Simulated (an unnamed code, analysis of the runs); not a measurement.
# From contact to tunnelling in a linear Se chain, part 4 of 5

Aim: how does the conductance of a linear Se chain fall as one bond is opened?

unnamed code; DFT PBEsol, plane waves, PAW; relaxation of a chain's period (the session's first sound run).

So far, conductance of the junction (G₀): step 4 (the open system, stretch of the bond -0.2 Å) 2.93; step 5 (stretch of the bond 0.3 Å) 2.80; step 7 (stretch of the bond 0.7 Å) 1.91; step 8 (stretch of the bond 1.2 Å) 0.718.

## (9) Transmission between the leads, stretch of the bond 1.8 Å

Level of this step: DFT PBEsol, plane waves, PAW; transmission of a junction in a chain (unnamed code).

The bond is now opened by 1.8 Å, the other bonds kept.

The cell differs from the one that the last finished run ended in (c 31.737 → 32.337 Å).

Input file input.yaml:

```yaml
crystal:
  lattice:
    - [7.5, 0.0, 0.0]
    - [0.0, 7.5, 0.0]
    - [0.0, 0.0, 32.337310156]
  atoms:
    - { symbol: Se, position: [0.5, 0.5, 0.0] }
    - { symbol: Se, position: [0.5, 0.5, 0.072641288] }
    - { symbol: Se, position: [0.5, 0.5, 0.145282576] }
    - { symbol: Se, position: [0.5, 0.5, 0.217923864] }
    - { symbol: Se, position: [0.5, 0.5, 0.290565152] }
    - { symbol: Se, position: [0.5, 0.5, 0.36320644] }
    - { symbol: Se, position: [0.5, 0.5, 0.491510984] }
    - { symbol: Se, position: [0.5, 0.5, 0.564152272] }
    - { symbol: Se, position: [0.5, 0.5, 0.63679356] }
    - { symbol: Se, position: [0.5, 0.5, 0.709434848] }
    - { symbol: Se, position: [0.5, 0.5, 0.782076136] }
    - { symbol: Se, position: [0.5, 0.5, 0.854717424] }
    - { symbol: Se, position: [0.5, 0.5, 0.927358712] }
kpoints:
  mp_grid: { grid: [1, 1, 4] }
scf:
  occupations: { method: fermi_dirac, width: 0.05 }
hamiltonian:
  xc: pbesol
output:
  transmission:
    e_range: [-2, 2]
    de: 0.035
    kmesh: [1, 1]
    reduced_basis: true
    leads: [[12, 0]]
  dos: { projected: true, e_range: [-4, 3] }
  write_potential: true
  write_density: true
  volumetric_format: npy
  elf: true
```

Run with:

```bash
> dft run input.yaml --threads 4 --pin off --max-ram 8192MiB --backend cpu --events-out ev --progress --plain --runs-dir out
```

Numbers of over 12 decimals in the logs are rounded to 6 here.

Log:

```text
[...]
Crystal: 13 atoms, lattice volume = 1818.974 Å³
Basis set: ecut = 420 eV, 35557 PW (Γ)
Bands: 125, of which v1, the nominal top of the filled ones, is band 104 counted from 1 (103 counted from 0)
Symmetry: 16 space group operations
[...]
k-points: 3 of 4
[...]
basis      : 497 plane waves across, 40 finite elements along
  points     : 1, standing for a mesh of 1 x 1
[...]
filled         : 94.7 meV over the level at which it is neutral
    channels       : 3.000000e0 a spin
[...]
junction   : crystal 0 to crystal 0, -1.87 to 28.12 Å
    transmission   : 1.565887e-1 a spin
[...]
conductance    : 2.1652e13 S/m² at 300 K (2.1666e13 on every other energy)
[...]
resistance     : 4.3766e-2 Ω µm² beyond half of each lead's own
[key lines of the parts left out:]
SCF converged after 10 iterations
Free energy (F): -70504.675707 eV
Fermi energy:    -3.129618 eV
```

It took 46 s on 4 threads of Arm Neoverse V2, shared host; peak memory 3.2 GiB.

Transmission, one spin against energy, zero at the Fermi level:

```
energy (eV)  transmission, one spin
     -2.000                  0.0397
     -1.790                  0.0452
     -1.615                  0.0498
     -1.405                  0.0554
     -1.195                  0.0621
     -0.985                  0.0706
     -0.810                  0.0788
     -0.600                  0.0893
     -0.390                   0.102
     -0.215                   0.121
     -0.005                   0.157
      0.170                   0.177
      0.205                   0.175
      0.415                   0.134
      0.590                   0.109
      0.800                   0.108
      0.870                   0.145
      1.010                  0.0876
      1.185                  0.0919
      1.395                  0.0977
      1.605                   0.104
      1.815                   0.112
```

The conductance is 0.157 G₀, with 3 channels a spin open in the lead. The conductance is 0.22 times that of the last run that gave one. The lead's Hamiltonian steps by 89.5 meV, which the program calls too much for a lead. The largest term of the program's error estimate is 20 %.

## (10) Conductance and thermopower from T(E)

This step: Landauer integrals over the computed T(E), interpolated linearly between its energies (analysis of the runs above).

Numbers from this step:

- conductance at 300 K, interpolated from T(E): 0.1571 G₀
- thermopower at 300 K: -8.078 μV/K
- Lorenz number over L0: 0.9884

T(E) held rigid; rough near sharp steps of T(E). Table of conductance at 300 K by shift of the leads' level:

```
shift of the leads' level (eV)  conductance at 300 K (G₀)
                          -1.6                     0.0502
                          -1.4                     0.0556
                          -1.2                     0.0620
                          -1.0                     0.0700
                          -0.8                     0.0793
                          -0.6                     0.0893
                          -0.4                      0.102
                          -0.2                      0.123
                           0.0                      0.157
                           0.2                      0.173
                           0.4                      0.138
                           0.6                      0.109
                           0.8                      0.111
                           1.0                     0.0881
                           1.2                     0.0923
                           1.4                     0.0979
                           1.6                      0.104
```

T(E) held rigid; rough near sharp steps of T(E). Table of thermopower at 300 K by shift of the leads' level:

shift of the leads' level (eV), thermopower at 300 K (μV/K) and a bar from the least value:
```
    -1.65       -3.9 #######
    -1.55       -3.7 ########
    -1.45       -3.7 ########
    -1.40       -3.8 ########
    -1.30       -4.0 #######
    -1.20       -4.3 #######
    -1.10       -4.5 #######
    -1.05       -4.6 ######
    -0.95       -4.6 ######
    -0.85       -4.5 #######
    -0.75       -4.4 #######
    -0.65       -4.3 #######
    -0.60       -4.4 #######
    -0.50       -4.8 ######
    -0.40       -5.6 #####
    -0.30       -6.9 ###
    -0.20       -8.3 #
    -0.15       -8.9 
    -0.05       -9.0 
     0.05       -6.4 ####
     0.15       -0.7 ############
     0.20        2.8 #################
     0.30        8.8 ##########################
     0.40       11.0 #############################
     0.50        9.0 ##########################
     0.60        5.1 #####################
     0.65        2.7 #################
     0.75       -3.9 #######
     0.85        3.1 ##################
     0.95       11.5 ##############################
     1.05       -1.3 ###########
     1.10       -1.9 ##########
     1.20       -2.1 ##########
     1.30       -2.2 ##########
     1.40       -2.2 ##########
     1.45       -2.3 ##########
     1.55       -2.3 ##########
     1.65       -2.3 ##########
```

The two levels move by half the bias each and T(E) is held rigid. Current from the zero-bias T(E) against bias:

```csv
bias (V),current from the zero-bias T(E) (μA)
0.000,0
0.100,1.22
0.200,2.43
0.300,3.62
0.400,4.79
0.500,5.91
0.600,6.99
0.700,8.00
0.800,8.96
0.900,9.86
1.000,10.7
1.100,11.5
1.200,12.3
1.300,13.1
1.400,13.8
1.500,14.5
1.600,15.3
1.700,16.0
1.800,16.7
1.900,17.4
2.000,18.0
```

The thermopower is -8.08 μV/K. The Lorenz ratio is 0.99, where the Wiedemann-Franz law gives 1. Moving the level by up to 0.1 eV either way gives -9.2 to -3.9 μV/K.

## (11) Transmission between the leads, stretch of the bond 2.5 Å

This step: DFT PBEsol, plane waves, PAW; transmission of a junction in a chain (unnamed code).

The bond is now opened by 2.5 Å, the other bonds kept.

The cell differs from the one that the last finished run ended in (c 32.337 → 33.037 Å).

Input file input.yaml:

```yaml
crystal:
  lattice:
    - [7.5, 0.0, 0.0]
    - [0.0, 7.5, 0.0]
    - [0.0, 0.0, 33.037310156]
  atoms:
    - { symbol: Se, position: [0.5, 0.5, 0.0] }
    - { symbol: Se, position: [0.5, 0.5, 0.071102152] }
    - { symbol: Se, position: [0.5, 0.5, 0.142204305] }
    - { symbol: Se, position: [0.5, 0.5, 0.213306457] }
    - { symbol: Se, position: [0.5, 0.5, 0.284408609] }
    - { symbol: Se, position: [0.5, 0.5, 0.355510761] }
    - { symbol: Se, position: [0.5, 0.5, 0.502284934] }
    - { symbol: Se, position: [0.5, 0.5, 0.573387086] }
    - { symbol: Se, position: [0.5, 0.5, 0.644489239] }
    - { symbol: Se, position: [0.5, 0.5, 0.715591391] }
    - { symbol: Se, position: [0.5, 0.5, 0.786693543] }
    - { symbol: Se, position: [0.5, 0.5, 0.857795695] }
    - { symbol: Se, position: [0.5, 0.5, 0.928897848] }
kpoints:
  mp_grid: { grid: [1, 1, 4] }
scf:
  occupations: { method: fermi_dirac, width: 0.05 }
hamiltonian:
  xc: pbesol
output:
  transmission:
    e_range: [-2, 2]
    de: 0.035
    kmesh: [1, 1]
    reduced_basis: true
    leads: [[12, 0]]
  dos: { projected: true, e_range: [-4, 3] }
  write_potential: true
  write_density: true
  volumetric_format: npy
```

Log:

```text
[...]
Crystal: 13 atoms, lattice volume = 1858.349 Å³
Basis set: ecut = 420 eV, 36359 PW (Γ)
Bands: 125, of which v1, the nominal top of the filled ones, is band 104 counted from 1 (103 counted from 0)
Symmetry: 16 space group operations
[...]
k-points: 3 of 4
[...]
points     : 1, standing for a mesh of 1 x 1
[...]
filled         : 111.0 meV over the level at which it is neutral
    channels       : 3.000000e0 a spin
[...]
junction   : crystal 0 to crystal 0, -1.87 to 28.82 Å
    transmission   : 2.359468e-2 a spin
[...]
conductance    : 3.2639e12 S/m² at 300 K (3.2661e12 on every other energy)
[...]
resistance     : 3.0396e-1 Ω µm² beyond half of each lead's own
[key lines of the parts left out:]
SCF converged after 10 iterations
Free energy (F): -70504.643581 eV
Fermi energy:    -3.162136 eV
```

It took 47 s on 4 threads; peak memory 3.3 GiB; 2.9 min of CPU time.

The transmission, one spin by energy, zero at the Fermi level:

| energy (eV) | transmission, one spin |
| --- | --- |
| -2.000 | 0.00505 |
| -1.790 | 0.00588 |
| -1.615 | 0.00660 |
| -1.405 | 0.00754 |
| -1.195 | 0.00867 |
| -0.985 | 0.0101 |
| -0.810 | 0.0114 |
| -0.600 | 0.0132 |
| -0.390 | 0.0153 |
| -0.215 | 0.0181 |
| -0.005 | 0.0236 |
| 0.170 | 0.0268 |
| 0.205 | 0.0267 |
| 0.415 | 0.0219 |
| 0.590 | 0.0194 |
| 0.800 | 0.0208 |
| 0.870 | 0.0368 |
| 1.010 | 0.0190 |
| 1.185 | 0.0206 |
| 1.395 | 0.0230 |
| 1.605 | 0.0257 |
| 1.815 | 0.0289 |

The conductance is 0.0237 G₀, with 3 channels a spin open in the lead. The conductance is 0.15 times that of the last run that gave one. The lead's Hamiltonian steps by 96.3 meV, which the program calls too much for a lead. The largest term of the program's error estimate is 22 %.

## (12) Transmission, stretch of the bond 3.3 Å

The bond is now opened by 3.3 Å, the other bonds kept.

The cell differs from the one that the last finished run ended in (c 33.037 → 33.837 Å).

input.yaml, the sections that differ from step 11:

```yaml
crystal:
  lattice:
    - [7.5, 0.0, 0.0]
    - [0.0, 7.5, 0.0]
    - [0.0, 0.0, 33.837310156]
  atoms:
    - { symbol: Se, position: [0.5, 0.5, 0.0] }
    - { symbol: Se, position: [0.5, 0.5, 0.069421117] }
    - { symbol: Se, position: [0.5, 0.5, 0.138842233] }
    - { symbol: Se, position: [0.5, 0.5, 0.20826335] }
    - { symbol: Se, position: [0.5, 0.5, 0.277684467] }
    - { symbol: Se, position: [0.5, 0.5, 0.347105584] }
    - { symbol: Se, position: [0.5, 0.5, 0.514052183] }
    - { symbol: Se, position: [0.5, 0.5, 0.5834733] }
    - { symbol: Se, position: [0.5, 0.5, 0.652894416] }
    - { symbol: Se, position: [0.5, 0.5, 0.722315533] }
    - { symbol: Se, position: [0.5, 0.5, 0.79173665] }
    - { symbol: Se, position: [0.5, 0.5, 0.861157767] }
    - { symbol: Se, position: [0.5, 0.5, 0.930578883] }
# kpoints, scf, hamiltonian, output: as in step 11
```

Log:

```text
[...]
Crystal: 13 atoms, lattice volume = 1903.349 Å³
Basis set: ecut = 420 eV, 37249 PW (Γ)
Bands: 125, of which v1, the nominal top of the filled ones, is band 104 counted from 1 (103 counted from 0)
Symmetry: 16 space group operations
[...]
k-points: 3 of 4
[...]
basis      : 497 plane waves across, 42 finite elements along
  points     : 1, standing for a mesh of 1 x 1
[...]
filled         : 115.4 meV over the level at which it is neutral
    channels       : 3.000000e0 a spin
[...]
junction   : crystal 0 to crystal 0, -1.87 to 29.62 Å
    transmission   : 2.742535e-3 a spin
[...]
conductance    : 3.7965e11 S/m² at 300 K (3.7993e11 on every other energy)
[...]
resistance     : 2.6316e0 Ω µm² beyond half of each lead's own
[key lines of the parts left out:]
SCF converged after 9 iterations
Free energy (F): -70504.637471 eV
Fermi energy:    -3.208727 eV
```

The job ended after 45 s (4 threads; peak memory 3.4 GiB).

The conductance is 0.00276 G₀, with 3 channels a spin open in the lead. The conductance is 0.12 times that of the last run that gave one. The lead's Hamiltonian steps by 97.9 meV, which the program calls too much for a lead. The largest term of the program's error estimate is 23 %.

## (13) Transmission, stretch of the bond 4.2 Å

The bond is now opened by 4.2 Å, the other bonds kept.

The cell differs from the one that the last finished run ended in (c 33.837 → 34.737 Å).

input.yaml, the sections that differ from step 12:

```yaml
crystal:
  lattice:
    - [7.5, 0.0, 0.0]
    - [0.0, 7.5, 0.0]
    - [0.0, 0.0, 34.737310156]
  atoms:
    - { symbol: Se, position: [0.5, 0.5, 0.0] }
    - { symbol: Se, position: [0.5, 0.5, 0.067622503] }
    - { symbol: Se, position: [0.5, 0.5, 0.135245006] }
    - { symbol: Se, position: [0.5, 0.5, 0.202867509] }
    - { symbol: Se, position: [0.5, 0.5, 0.270490012] }
    - { symbol: Se, position: [0.5, 0.5, 0.338112515] }
    - { symbol: Se, position: [0.5, 0.5, 0.526642479] }
    - { symbol: Se, position: [0.5, 0.5, 0.594264982] }
    - { symbol: Se, position: [0.5, 0.5, 0.661887485] }
    - { symbol: Se, position: [0.5, 0.5, 0.729509988] }
    - { symbol: Se, position: [0.5, 0.5, 0.797132491] }
    - { symbol: Se, position: [0.5, 0.5, 0.864754994] }
    - { symbol: Se, position: [0.5, 0.5, 0.932377497] }
# kpoints, scf, hamiltonian, output: as in step 12
```

Log:

```text
[...]
Crystal: 13 atoms, lattice volume = 1953.974 Å³
Basis set: ecut = 420 eV, 38285 PW (Γ)
Bands: 125, of which v1, the nominal top of the filled ones, is band 104 counted from 1 (103 counted from 0)
Symmetry: 16 space group operations
[...]
k-points: 3 of 4
[...]
basis      : 497 plane waves across, 43 finite elements along
  points     : 1, standing for a mesh of 1 x 1
[...]
filled         : 116.3 meV over the level at which it is neutral
    channels       : 3.000000e0 a spin
[...]
junction   : crystal 0 to crystal 0, -1.87 to 30.52 Å
    transmission   : 2.519348e-4 a spin
[...]
conductance    : 3.4911e10 S/m² at 300 K (3.4938e10 on every other energy)
[...]
resistance     : 2.8642e1 Ω µm² beyond half of each lead's own
[key lines of the parts left out:]
SCF converged after 9 iterations
Free energy (F): -70504.636569 eV
Fermi energy:    -3.262971 eV
```

It took 46 s on 4 threads; peak memory 3.5 GiB; 2.9 min of CPU time.

The conductance is 2.5e-4 G₀, with 3 channels a spin open in the lead. The conductance is 0.092 times that of the last run that gave one. The lead's Hamiltonian steps by 98.3 meV, which the program calls too much for a lead. The largest term of the program's error estimate is 24 %.

## (14) Side by side

Times are for 4 threads of Arm Neoverse V2, shared host. The series side by side:

```csv
no.,stretch of the bond (Å),conductance at 300 K (G₀),time,memory (GiB)
1,-0.2,2.928,35 s,3.0
2,0.3,2.800,35 s,3.1
3,0.7,1.907,41 s,3.1
4,1.2,0.7177,38 s,3.2
5,1.8,0.1572,46 s,3.2
6,2.5,0.02370,47 s,3.3
7,3.3,0.002756,45 s,3.4
8,4.2,2.53e-4,46 s,3.5
```

The runs together. Table of transmission by energy, zero at the Fermi level:

```csv
energy (eV),-0.2,0.3,1.2,1.8,3.3,4.2
-2.000,2.76,2.09,0.212,0.0397,4.8e-4,3.3e-5
-1.790,2.79,2.23,0.238,0.0452,5.7e-4,4.1e-5
-1.615,2.80,2.31,0.259,0.0498,6.5e-4,4.9e-5
-1.405,2.82,2.38,0.283,0.0554,7.7e-4,6.0e-5
-1.195,2.84,2.46,0.311,0.0621,9.1e-4,7.3e-5
-0.985,2.86,2.53,0.349,0.0706,0.00109,9.0e-5
-0.810,2.87,2.59,0.385,0.0788,0.00126,1.1e-4
-0.600,2.88,2.64,0.431,0.0893,0.00149,1.3e-4
-0.390,2.90,2.70,0.491,0.102,0.00177,1.6e-4
-0.215,2.91,2.75,0.572,0.121,0.00211,1.9e-4
-0.005,2.93,2.80,0.716,0.157,0.00274,2.5e-4
0.135,2.93,2.81,0.785,0.176,0.00313,2.9e-4
0.170,2.93,2.81,0.788,0.177,0.00317,3.0e-4
0.205,2.93,2.81,0.782,0.175,0.00318,3.0e-4
0.415,2.91,2.74,0.611,0.134,0.00288,3.0e-4
0.590,2.87,2.60,0.462,0.109,0.00279,3.2e-4
0.800,2.79,2.45,0.417,0.108,0.00315,3.8e-4
0.870,2.76,2.48,0.480,0.145,0.00632,6.9e-4
0.905,2.75,2.53,0.659,0.0852,0.00297,3.8e-4
1.010,0.953,0.903,0.284,0.0876,0.00319,4.2e-4
1.185,0.952,0.903,0.289,0.0919,0.00361,5.0e-4
1.395,0.951,0.902,0.296,0.0977,0.00422,6.2e-4
1.605,0.950,0.902,0.304,0.104,0.00498,7.7e-4
1.815,0.949,0.902,0.313,0.112,0.00591,9.7e-4
```

## (15) The trend

This step: exponential fit of the tunnelling conductance (analysis of the runs above).

A straight line through the logarithm tests for exponential decay.

(Part 4 of 5 ends here.)

[Logs are printed without paths, hosts, clocks, repeated set-up lines and the standing remarks that a program may print on its own settings, such as how far it seeks lower states.]

[Hosts, paths, dates, database ids (printed as entryN), source tags and the programs' standing remarks are cut or masked in the printed files.]
